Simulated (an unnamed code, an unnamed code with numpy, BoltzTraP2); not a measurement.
# Strain and the band edges of LiTlI2 (invented, alpha-NaFeO2 type), part 2 of 2

What does a small strain do to the gap and valleys of LiTlI2 (invented, alpha-NaFeO2 type)? The cell was relaxed beforehand at this level; its volume lies 11.4 % under that of the starting entry.

unnamed code; DFT PBEsol, scalar-relativistic, plane waves, PAW.

So far. Step 5 (Strained cell: uniform, -0.5 %): The pressure is 0.32 GPa.

## 9. Strained cell: along z, -0.5 %

The opposite sign, so that central differences cancel the even orders.

The cell differs from the one that the last finished run ended in (a 8.225 → 8.151 Å, b 8.225 → 8.151 Å, c 8.225 → 8.151 Å, α 31.1 → 31.4°, β 31.1 → 31.4°, γ 31.1 → 31.4°).

input.yaml reads:

```yaml
crystal:
  lattice:
    - [2.2025097593, 1.2716196024, 7.7443293217]
    - [-2.2025097593, 1.2716196024, 7.7443293217]
    - [0.0, -2.5432392049, 7.7443293217]
  atoms:
    - { symbol: Li, position: [1.0, 0.0, 0.0] }
    - { symbol: Tl, position: [0.5, 0.5, 0.5] }
    - { symbol: I, position: [0.2646264115, 0.2646264115, 0.2646264115] }
    - { symbol: I, position: [0.7353735885, 0.7353735885, 0.7353735885] }
kpoints:
  mp_grid: { grid: [6, 6, 6] }
hamiltonian:
  xc: pbesol
scf:
  occupations: { method: gaussian, width: 0.01 }
  n_extra_bands: 7
output:
  forces: true
  stress: true
  eigenvalues: true
  eigenstates:
    kpoints: [[0.0, 0.5, 0.5], [0.5, 0.0, 0.5], [0.5, 0.5, 0.0], [0.5, 0.5, 0.5]]
  write_potential: true
  volumetric_format: npy
relax:
  adjacent_minimum: "off"
  f_tol: 0.002
  max_steps: 30
```

On the command line:

```sh
> dft run input.yaml --threads 2 --pin off --max-ram 5120MiB --backend cpu --events-out ev --progress --plain --runs-dir out
```

Numbers of over 12 decimals in the logs are rounded to 6 here.

Log:

```text
[...]
Crystal: 4 atoms, lattice volume = 130.140 Å³
Basis set: ecut = 420 eV, 2551 PW (Γ), FFT grids on a1−a2, a2, −a2+a3, exchange–correlation on 60×120×60 points (8 copies of the dense FFT grid, shifted against one another)
Bands: 32, of which v1, the nominal top of the filled ones, is band 25 counted from 1 (24 counted from 0)
Symmetry: 12 space group operations
[...]
--- Relaxed structure (2 steps of the walk, 2 accepted, 0 SCFs on fresh bases) ---
  F+E_penalty+E_count = -26366.77049475 eV   max|allowed force component| = 1.494e-3 eV/Å
  atoms:
    - { symbol: Li, position: [1.0, 5.551115123125783e-17, -5.551115123125783e-17] }
    - { symbol: Tl, position: [0.500000, 0.500000, 0.500000] }
    - { symbol: I, position: [0.264686, 0.264686, 0.264686] }
    - { symbol: I, position: [0.735314, 0.735314, 0.735314] }
[key lines of the parts left out:]
SCF converged after 4 iterations
Free energy (F): -26366.770495 eV
Fermi energy:    6.686689 eV
P = ⅓ Tr σ = 0.1265 GPa (1.265 kbar)
```

Elapsed: 3.9 s, on 2 threads of AMD EPYC 9R45, shared host; peak memory 0.51 GiB; 7.4 s of CPU time.

From the run's Fermi level; bands 1 to 25 are filled. Levels at the listed points:

| k1 | k2 | k3 | band 23 (eV) | band 24 (eV) | band 25 (eV) | band 26 (eV) | band 27 (eV) | band 28 (eV) |
| --- | --- | --- | --- | --- | --- | --- | --- | --- |
| 0 | 0.5 | 0.5 | -3.179 | -2.343 | -2.226 | 0.8527 | 2.622 | 2.757 |
| 0.5 | 0 | 0.5 | -3.179 | -2.343 | -2.226 | 0.8527 | 2.622 | 2.757 |
| 0.5 | 0.5 | 0 | -3.179 | -2.343 | -2.226 | 0.8527 | 2.622 | 2.757 |
| 0.5 | 0.5 | 0.5 | -2.034 | -2.034 | -0.8527 | 1.666 | 3.213 | 3.703 |

## 10. Deformation potentials

Levels of different cells share no zero. Differences between bands need none; single edges are taken against a deep semicore band.

This step: DFT PBEsol, scalar-relativistic, plane waves, PAW (unnamed code with numpy post-processing).

Numbers from this step:

```yaml
modulus_for_uniform_scaling_voigt: 20.3 GPa
conduction_volume_potential: 2.854 eV, from the deepest semicore band
valence_volume_potential: -0.954 eV, from the deepest semicore band
longitudinal_constants: 26.8, 26.8, 38.4 GPa, along x, y and z of the run's Cartesian frame, ions relaxed
effective_acoustic_potentials: 4.28, 2.59 eV, electrons and holes, as the scattering model takes them: the volume part, with a shear part where a uniaxial potential or b and d were obtained; below cubic symmetry the r.m.s. over the strain directions that were run, each counted once
bulk_modulus: 19.2 GPa
volume_deformation_potential_of_the_gap: 3.808 eV, dE_gap/dlnV
pressure_coefficient_of_the_gap: -232.9 meV/GPa
```

Central differences at +-0.005; hydro per unit volume strain; mean over a degenerate set; potential at the nuclei: smooth potential under a Gaussian of 0.2 Å, mean over atoms; neither reference gives absolute potentials. Deformation, by row:

| strain | band | point | kx (Å⁻¹) | ky (Å⁻¹) | kz (Å⁻¹) | dE/d(strain), from the electrostatic potential at the nuclei (eV) | the same from the deepest semicore band (eV) | lowest branch less the mean (eV) | highest branch less the mean (eV) |
| --- | --- | --- | --- | --- | --- | --- | --- | --- | --- |
| hydro | conduction | F | 0.713 | 0.412 | -0.269 | - | 2.854 | - | - |
| hydro | valence | T | 0 | 0 | -0.404 | - | -0.954 | - | - |
| xx | conduction | F | 0.713 | 0.412 | -0.269 | - | 6.307 | - | - |
| xx | conduction | F | 0 | -0.824 | -0.269 | - | 4.469 | - | - |
| xx | valence | T | 0 | 0 | -0.404 | - | 0.576 | - | - |
| zz | conduction | F | 0.713 | 0.412 | -0.269 | - | -1.867 | - | - |
| zz | valence | T | 0 | 0 | -0.404 | - | -3.622 | - | - |

One per cent more volume, by uniform scaling, moves the gap of 1.71 eV by +38 meV.

## 11. Outcome

| Quantity | Value |
| --- | --- |
| modulus for uniform scaling (Voigt) | 20.3 GPa |
| conduction volume potential | 2.854 eV, from the deepest semicore band |
| valence volume potential | -0.954 eV, from the deepest semicore band |
| longitudinal constants | 26.8, 26.8, 38.4 GPa, along x, y and z of the run's Cartesian frame, ions relaxed |
| effective acoustic potentials | 4.28, 2.59 eV, electrons and holes, as the scattering model takes them: the volume part, with a shear part where a uniaxial potential or b and d were obtained; below cubic symmetry the r.m.s. over the strain directions that were run, each counted once |
| bulk modulus | 19.2 GPa |
| volume deformation potential of the gap | 3.808 eV, dE_gap/dlnV |
| pressure coefficient of the gap | -232.9 meV/GPa |

What this shows: The gap changes by 3.81 eV per unit of uniform volume strain, and by -233 meV per GPa of hydrostatic pressure. Uniform shrinking of the cell narrows the gap. Pressure strains the axes unevenly, so the pressure coefficient follows from the strain along each axis and is not the volume potential over the bulk modulus. Differences between bands need no reference. Shifts of a single edge depend on the reference, and the one used here is not absolute. Spin–orbit coupling is left out, which can shift and split bands of the heavier elements. The structure was built on a prototype and is not known to exist; its stability against other structures was not tested. Below cubic symmetry pressure strains the axes unequally, so the pressure coefficient is built from the potentials along the axes and differs from −a/B.

[Launcher and loader lines and one remark on files are left out of these logs.]

[Logs are printed without paths, hosts, clocks, repeated set-up lines and the standing remarks that a program may print on its own settings, such as how far it seeks lower states.]

[Hosts, paths, dates, database ids (printed as entryN), source tags and the programs' standing remarks are cut or masked in the printed files.]
